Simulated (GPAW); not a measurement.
Computed results, one entry a study.

```json
{"subject": "Work function of Sc2COS MXene monolayer at several levels", "lattice_ang": [[3.3087, 0.0, 0.0], [-1.6544, 2.8654, 0.0], [0.0, 0.0, 21.2853]], "atoms": [["S", 0.3333, 0.6667, 0.3758], ["Sc", 0.6667, 0.3333, 0.4528], ["C", 1.0, 0.0, 0.5121], ["Sc", 0.3333, 0.6667, 0.591], ["O", 0.6667, 0.3333, 0.6242]], "method": "GPAW, PAW setups; slab in vacuum (and 2 further levels or steps)", "program": "GPAW 26.7.0", "settings_of_one_run": "mode pw, cutoff 500 eV, PBE, k mesh (12, 12), fermi-dirac smearing, smearing width 0.05 eV, nbands 160, dipole on, probe 5.8 Å, vac 8 Å", "cost": "9 runs, 30 min in all on 1 thread of Intel Xeon Platinum 8488C (Sapphire Rapids), shared host (the runs of this entry)", "notes": "The relaxation of atoms and cell ran in a fully periodic cell without the dipole layer, so the atoms of this polar layer felt a small spurious field. The layer’s cell and atoms come from the relaxation; spin-orbit coupling and temperature are left out.", "results": {"work_function_upper_and_lower_face": "6.163 and 6.622 eV", "dipole_along_the_normal": "0.0233 e Å"}}
```

[Logs are printed without paths, hosts, clocks, repeated set-up lines and the standing remarks that a program may print on its own settings, such as how far it seeks lower states.]

[Hosts, paths, dates, database ids (printed as entryN), source tags and the programs' standing remarks are cut or masked in the printed files.]
